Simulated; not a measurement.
# Phonon-limited resistivity of ZrSc in the Bh ordering, part 3 of 4

The plan: relax ZrSc in the Bh ordering, check its phonons, and, if the lattice is stable, compute its Eliashberg function and ρ(T).

DFT LDA, scalar-relativistic, plane waves, PAW.

So far, coupling constant λ: step 6 (resistivity: q 2×2×1, k 6×6×3, scattering 12×12×8) 1.02; step 7 (k-mesh 9×9×4, q mesh 3×3×2, other occupations) 1.13. Also log mean phonon energy ħω_log (meV): step 6 15.1; step 7 12.6. The relaxed cell has a = 3.183, c = 5.015 Å (conventional setting).

The structure was built from a prototype and need not be the compound's stable phase.

## 8. Electron–phonon run: shifted k mesh, Gaussian smearing of 0.1 eV

File input.yaml:

```yaml
crystal:
  lattice:
    - [3.1828549634, 0.0, 0.0]
    - [-1.5914274817, 2.7564332549, 0.0]
    - [0.0, 0.0, 5.015332911]
  atoms:
    - { symbol: Sc, position: [0.3333333333, 0.6666666667, 0.25] }
    - { symbol: Zr, position: [0.6666666667, 0.3333333333, 0.75] }
kpoints:
  mp_grid: { grid: [6, 6, 3], shift: [0.5, 0.5, 0.5] }
hamiltonian:
  xc: lda
scf:
  occupations: { method: gaussian, width: 0.1 }
output:
  eigenvalues: true
phonons:
  method: dfpt
  qmesh: [2, 2, 1]
  temperatures: { t_max: 1000, t_step: 50 }
  qpath:
    path:
      - [[0.0, 0.0, 0.0], [0.5, 0.0, 0.0], [0.33333333, 0.33333333, 0.0], [0.0, 0.0, 0.0], [0.0, 0.0, 0.5], [0.5, 0.0, 0.5], [0.33333333, 0.33333333, 0.5], [0.0, 0.0, 0.5]]
      - [[0.5, 0.0, 0.5], [0.5, 0.0, 0.0]]
      - [[0.33333333, 0.33333333, 0.5], [0.33333333, 0.33333333, 0.0]]
    npoints: 10
  electrical_resistivity:
    mesh: [12, 12, 8]
    temperatures: [20.0, 50.0, 77.0, 100.0, 150.0, 200.0, 300.0, 400.0, 600.0, 800.0]
  electron_occupations: "off"
```

Command:

```
> dft run input.yaml --threads 4 --pin off --max-ram 8192MiB --backend cpu --events-out ev --progress --plain --runs-dir out
```

Numbers of over 12 decimals in the logs are rounded to 6 here.

Output:

```text
[the first part of the log is left out]
  E_hartree    = 458.723855
  E_xc         = -263.976393
  E_vxc        = -319.667427  (∫ρ·V_xc dr)
  E_paw        = -3759.732091  (= ΣΔE_a)
  E_vpaw       = -201.554869  (= ΣTr[D̂ρ^β])
  E_aug_tail   = 0.000034  (compensation charges beyond the density's cutoff)
  E_ewald      = -1964.014307
  E_core_change = 0.675324  (= ΣΔE_core)
  E_smearing   = -0.018118  (= −TS)
  E_closure    = 0.000000  (closes the sum)
  Σ components = -6166.473012   (vs F -6166.473012, Δ=0.00e0)
--- Band table (eV; the first three rows and the last of 24) ---
  k-point 0: bands = ["-36.1513", "-35.9011", "-15.2030", "-14.9558", "-14.8881", "-13.9832", "-13.7437", "-13.6250", "7.7493", "10.3566", "12.5689", "12.9162", "13.9188", "14.0150", "14.1863", "14.5984"]
  k-point 1: bands = ["-36.1359", "-35.9172", "-15.1043", "-14.9671", "-14.8851", "-14.0897", "-13.7394", "-13.6286", "9.0823", "9.2844", "12.3964", "12.8548", "13.1758", "13.8528", "13.9161", "14.1532"]
  k-point 2: bands = ["-36.1158", "-35.8614", "-15.1637", "-15.1109", "-14.9443", "-14.0997", "-13.9683", "-13.7256", "9.1605", "11.0765", "11.4909", "12.2614", "13.4316", "13.8925", "14.0867", "15.4384"]
  k-point 23: bands = ["-36.0923", "-35.8403", "-15.2928", "-15.1204", "-14.9618", "-14.2506", "-13.9595", "-13.7670", "10.0466", "10.1112", "11.9043", "12.3205", "13.8330", "14.1021", "14.8752", "14.9747"]
--- Phonons (Γ-DFPT): 4 representative perturbations + reference (Σ response iterations 16) ---
  ASR residual: 1.526e-5 → 0.000e0 eV/Å²; symmetrization residual: 3.733e-7 eV/Å²
  The mean over the crystal's operations that its state keeps, some of which do not keep the k mesh, moved the zone centre's force constants by up to 1.041e-1 eV/Å²
  ASR residual per site (eV/Å²): 1.24e-5 1.53e-5
  Γ frequencies (cm⁻¹): 0.00 0.00 0.00 103.86 103.86 172.97
--- Phonons (arbitrary-q DFPT): 3 irreducible q on the 2×2×1 mesh ---
  q = [0.0000, 0.0000, 0.0000] (star 1, of the zone-centre solve; hermiticity 2.25e-7, symmetrization 9.83e-13): -0.00 0.00 0.00 103.86 103.86 172.97
  q = [0.0000, -0.5000, 0.0000] (star 2, 6 solved perturbations on 36 of 108 k-point pairs; hermiticity 5.36e-8, symmetrization 1.57e-14): 18.36 92.20 95.18 151.66 185.09 208.04
  q = [-0.5000, -0.5000, 0.0000] (star 1, 4 solved perturbations in 120 linear systems a pass and spin channel, the states on 36 of 108 k-point pairs; hermiticity 3.70e-8, symmetrization 1.19e-13): 18.36 92.20 95.18 151.66 185.09 208.04
  sum rule: each row above includes the acoustic sum rule's correction from the zone centre's row sums; it moved no ω² by more than (0.29 cm⁻¹)²
  mesh force constants: q→R imaginary residual 0.00e0; ASR residual 1.526e-5 → 0.000e0 eV/Å²; symmetrization residual 3.553e-15 eV/Å²
  interpolated dispersion: 93 rows × 6 modes
  density of states and harmonic sums: on the 22×22×12 q-mesh, interpolated from the force constants of a 2×2×1 supercell (no non-analytic term)
  largest difference from the sums on the solved wave vectors: F 1.09e-1 eV, S 1.73e-4 and C_V 6.46e-5 eV/K
  zero-point energy: 0.044438 eV/cell   skipped modes (ω ≤ 0): 3   left out of the sums: 8.61e-5 of the cell's modes: C_V's classical limit lies that fraction below 3 k_B per atom; for a crystal, a wire or a layer, F and S can be off by more, and a phonons.interpolated_qmesh denser along its periods is the remedy for the sampling
Error: electrical resistivity: the mode of lowest frequency at the wavevector [0.0000, -0.5000, 0.0000] is imaginary, -41.25 cm⁻¹ (written negative): the force constants describe an unstable lattice; relax the structure, enlarge phonons.supercell (under dfpt, kpoints.mp_grid), or, with a block electrical_resistivity or superconductivity, name a file of force constants under which the crystal is stable (phonons.electron_phonon_force_constants)
The harmonic force constants that this run solved are whole in <dir>
```

Run time: 9.6 s. Hardware: 4 threads of Arm Neoverse V2, shared host; peak memory 0.48 GiB.

The run ended with an error.

The program's message: “electrical resistivity: the mode of lowest frequency at the wavevector [0.0000, -0.5000, 0.0000] is imaginary, -41.25 cm⁻¹ (written negative): the force constants describe an unstable lattice; relax t …”

The run stops because a mode is imaginary on the scattering mesh, where no scattering rate is defined; denser k meshes, other smearings and, between solved wavevectors, finer q meshes show whether the instability is real.

## 9. Resistivity: other temperatures

The coarse run is repeated with another list of temperatures.

input.yaml, the sections that differ from step 8:

```yaml
kpoints:
  mp_grid: { grid: [6, 6, 3] }
scf:
  occupations: { method: methfessel_paxton, width: 0.2 }
phonons:
  method: dfpt
  qmesh: [2, 2, 1]
  temperatures: { t_max: 1000, t_step: 50 }
  qpath:
    path:
      - [[0.0, 0.0, 0.0], [0.5, 0.0, 0.0], [0.33333333, 0.33333333, 0.0], [0.0, 0.0, 0.0], [0.0, 0.0, 0.5], [0.5, 0.0, 0.5], [0.33333333, 0.33333333, 0.5], [0.0, 0.0, 0.5]]
      - [[0.5, 0.0, 0.5], [0.5, 0.0, 0.0]]
      - [[0.33333333, 0.33333333, 0.5], [0.33333333, 0.33333333, 0.0]]
    npoints: 10
  electrical_resistivity: { mesh: [12, 12, 8], temperatures: [300.0] }
  electron_occupations: "off"
# crystal, hamiltonian, output: as in step 8
```

Output:

```text
[...]
Crystal: 2 atoms, lattice volume = 44.001 Å³
Basis set: ecut = 420 eV, 857 PW (Γ), exchange–correlation on 48×48×72 points (8 copies of the dense FFT grid, shifted against one another)
Bands: 16, of which v1, the nominal top of the filled ones, is band 12 counted from 1 (11 counted from 0)
Symmetry: 12 space group operations
k-points: 14 of 108 (time reversal used)
[...]
SCF iter   1: F=—  HF=-6166.500927 eV  |F-HF|=—  |Δ(HF+E_count)|=         —  Δρ=6.06e-3  dr2=2.09e-2  ethr=1.77e-3  ⟨swp⟩=4.1  Hψ=864  notcnv=0
[...]
SCF iter   9: F=-6166.498083 eV  HF=-6166.498083 eV  |F-HF|=0.00e0  |Δ(HF+E_count)|=    0.00e0  S|Δr|=    0.00e0  Δρ=4.61e-8  dr2=5.36e-13  ethr=1.00e-12  ⟨swp⟩=5.2  Hψ=939  notcnv=0
SCF 1 converged in 9 iterations: F = -6166.498083 eV  dr2 = 5.36e-13
[...]
SCF iter   1: F=—  HF=-6166.500927 eV  |F-HF|=—  |Δ(HF+E_count)|=         —  Δρ=6.06e-3  dr2=2.09e-2  ethr=1.77e-3  ⟨swp⟩=4.1  Hψ=864  notcnv=0
[...]
SCF iter   9: F=-6166.498083 eV  HF=-6166.498083 eV  |F-HF|=9.09e-13  |Δ(HF+E_count)|=  2.73e-12  S|Δr|=    0.00e0  Δρ=4.60e-8  dr2=5.28e-13  ethr=1.00e-12  ⟨swp⟩=3.0  Hψ=543  notcnv=0
SCF 2 converged in 9 iterations: F = -6166.498083 eV  dr2 = 5.28e-13
[...]
SCF converged after 9 iterations
[...]
Free energy (F): -6166.498083 eV
[...]
Internal energy: -6166.489574 eV  (E = F + TS)
E sigma→0 (E₀):  -6166.495955 eV
Entropy (-TS):   -0.008509 eV (-4.254 meV/atom)
Fermi energy:    12.414902 eV
[...]
--- Band table (eV; the first three rows and the last of 14) ---
  k-point 0: bands = [... 8 lower, 6.9895, 9.9322, 13.6622, 13.6622, 13.7055, 14.0754, 14.4989, 14.4989]
  k-point 1: bands = [... 8 lower, 7.8315, 9.5320, 12.7798, 13.4572, 13.4572, 13.6107, 14.0489, 14.0489]
  k-point 2: bands = [... 8 lower, 7.7104, 10.5283, 12.6611, 12.7279, 14.0209, 14.3581, 14.3991, 14.4271]
  k-point 13: bands = [... 8 lower, 11.2493, 11.4059, 11.7209, 11.7633, 12.5570, 13.1255, 14.5989, 15.5527]
[...]
ASR residual: 3.686e-5 → 0.000e0 eV/Å²; symmetrization residual: 1.754e-7 eV/Å²
  ASR residual per site (eV/Å²): 1.84e-5 3.69e-5
  Γ frequencies (cm⁻¹): 0.00 0.00 0.00 68.12 68.12 164.55
--- Phonons (arbitrary-q DFPT): 2 irreducible q on the 2×2×1 mesh ---
[...]
interpolated dispersion: 93 rows × 6 modes
[...]
--- Electrical resistivity: potentials and phonons of a 2×2×1 supercell ---
[...]
at the Fermi level of each mesh (of a tensor a third of its trace):
[...]
12×12×8                     1.9039              3.8163    1.0168    1.0613          15.144
          6×6×4                     2.0687              3.3600    1.0274    1.1311          15.905
  resistivity on the deck's mesh, µΩ·cm:
[...]
300.00      7.9363e1              no      7.7541e1      7.7541e1      8.3006e1        8.1464e1          8.1920e1
[...]
vibrations of 4 cells: unjudged by the run; compare a larger repeat
[...]
```

Wall time 14 s (4 threads); peak memory 0.61 GiB; 52 s of CPU time.

Numbers from this step:

| Item | Value |
| --- | --- |
| zero point energy | 0.05127 eV/cell |
| highest frequency, solved or plainly interpolated | 230.6 cm⁻¹ |
| Debye temperature (second moment) | 270 K |
| resistivity at 300 K | 79.36 μΩ cm, mean of the axes |
| coupling constant λ | 1.017 |
| density of states at the Fermi level | 1.904 states/eV a spin and cell |
| log mean phonon energy ħω_log | 15.14 meV |
| transport coupling constant λ_tr | 1.115, 1.115, 0.9543 (xx, yy, zz) |
| Drude plasma energy | 3.954, 3.954, 3.526 eV (xx, yy, zz) |
| resistivity times mean free path | 10.04, 10.04, 11.5 × 10⁻¹⁶ Ω m² (xx, yy, zz) |
| second-moment phonon energy ħω₂ | 17.38 meV, from the broadened α²F curve |
| coupling λ by branch | 0.195, 0.112, 0.251, 0.153, 0.155, 0.151 (branches by rank of frequency) |

Phonon-limited, linearised Boltzmann equation on a 12x12x8 mesh. The resistivity by temperature; values in μΩ cm:

```
temperature (K)  along x  along z
      300.00000     77.5     83.0
```

By its own test the run is not converged in the mesh. λ = 1.02 and 79.4 μΩ cm at 300 K, against 1.02 and 79.4 in the run with q 2×2×1, k 6×6×3, scattering 12×12×8 (+0.0 % and +0.0 %).

## 10. Coupling and resistivity: q 3×3×2, k 9×9×6, scattering 18×18×8

The next rung changes the k mesh of the density and its response; the scattering mesh, which samples the Fermi surface.

input.yaml, the sections that differ from step 9:

```yaml
kpoints:
  mp_grid: { grid: [9, 9, 6] }
phonons:
  method: dfpt
  qmesh: [3, 3, 2]
  temperatures: { t_max: 1000, t_step: 50 }
  qpath:
    path:
      - [[0.0, 0.0, 0.0], [0.5, 0.0, 0.0], [0.33333333, 0.33333333, 0.0], [0.0, 0.0, 0.0], [0.0, 0.0, 0.5], [0.5, 0.0, 0.5], [0.33333333, 0.33333333, 0.5], [0.0, 0.0, 0.5]]
      - [[0.5, 0.0, 0.5], [0.5, 0.0, 0.0]]
      - [[0.33333333, 0.33333333, 0.5], [0.33333333, 0.33333333, 0.0]]
    npoints: 10
  electrical_resistivity:
    mesh: [18, 18, 8]
    temperatures: [20.0, 50.0, 77.0, 100.0, 150.0, 200.0, 300.0, 400.0, 600.0, 800.0]
# crystal, hamiltonian, scf, output: as in step 9
```

Output:

```text
[...]
Crystal: 2 atoms, lattice volume = 44.001 Å³
Basis set: ecut = 420 eV, 857 PW (Γ), exchange–correlation on 48×48×72 points (8 copies of the dense FFT grid, shifted against one another)
Bands: 16, of which v1, the nominal top of the filled ones, is band 12 counted from 1 (11 counted from 0)
Symmetry: 12 space group operations
k-points: 48 of 486 (time reversal used)
[...]
400.00      1.2882e2              no      1.2527e2      1.2527e2      1.3593e2        1.4296e2          1.2859e2
    600.00      1.9045e2              no      1.8195e2      1.8195e2      2.0746e2        2.1326e2          1.8929e2
    800.00      2.4773e2              no      2.3248e2      2.3248e2      2.7824e2        2.7978e2          2.4508e2
[...]
vibrations of 18 cells: unjudged by the run; compare a larger repeat
[...]
[key lines of the parts left out:]
SCF converged after 9 iterations
Free energy (F): -6166.475234 eV
Fermi energy:    12.371179 eV
```

It took 2.8 min on 4 threads; peak memory 2.2 GiB.

This step gave:

| Property | Result |
| --- | --- |
| zero point energy | 0.05228 eV/cell |
| highest frequency, solved or plainly interpolated | 222.8 cm⁻¹ |
| Debye temperature (second moment) | 275 K |
| resistivity at 300 K | 95.68 μΩ cm, mean of the axes |
| coupling constant λ | 1.076 |
| density of states at the Fermi level | 1.806 states/eV a spin and cell |
| log mean phonon energy ħω_log | 12.96 meV |
| transport coupling constant λ_tr | 1.455, 1.455, 1.027 (xx, yy, zz) |
| Drude plasma energy | 4.089, 4.089, 3.371 eV (xx, yy, zz) |
| resistivity times mean free path | 9.476, 9.476, 12.42 × 10⁻¹⁶ Ω m² (xx, yy, zz) |
| second-moment phonon energy ħω₂ | 15.65 meV, from the broadened α²F curve |
| coupling λ by branch | 0.438, 0.13, 0.15, 0.127, 0.13, 0.101 (branches by rank of frequency) |

The run reports squared frequencies that differ by up to 53 % between the solve mesh and the fine mesh. By its own test the run is not converged in the mesh. λ = 1.08 and 95.7 μΩ cm at 300 K, against 1.13 and 100 in the run with q 3×3×2, k 9×9×4, scattering 12×12×8 (-4.6 % and -4.4 %). The run's own test puts 69 % between its two finest meshes on the component of the resistivity at 300 K that moves most, more than that change.

(Continued in part 4 of 4.)

[Logs are printed without paths, hosts, clocks, repeated set-up lines and the standing remarks that a program may print on its own settings, such as how far it seeks lower states.]

[Hosts, paths, dates, database ids (printed as entryN), source tags and the programs' standing remarks are cut or masked in the printed files.]
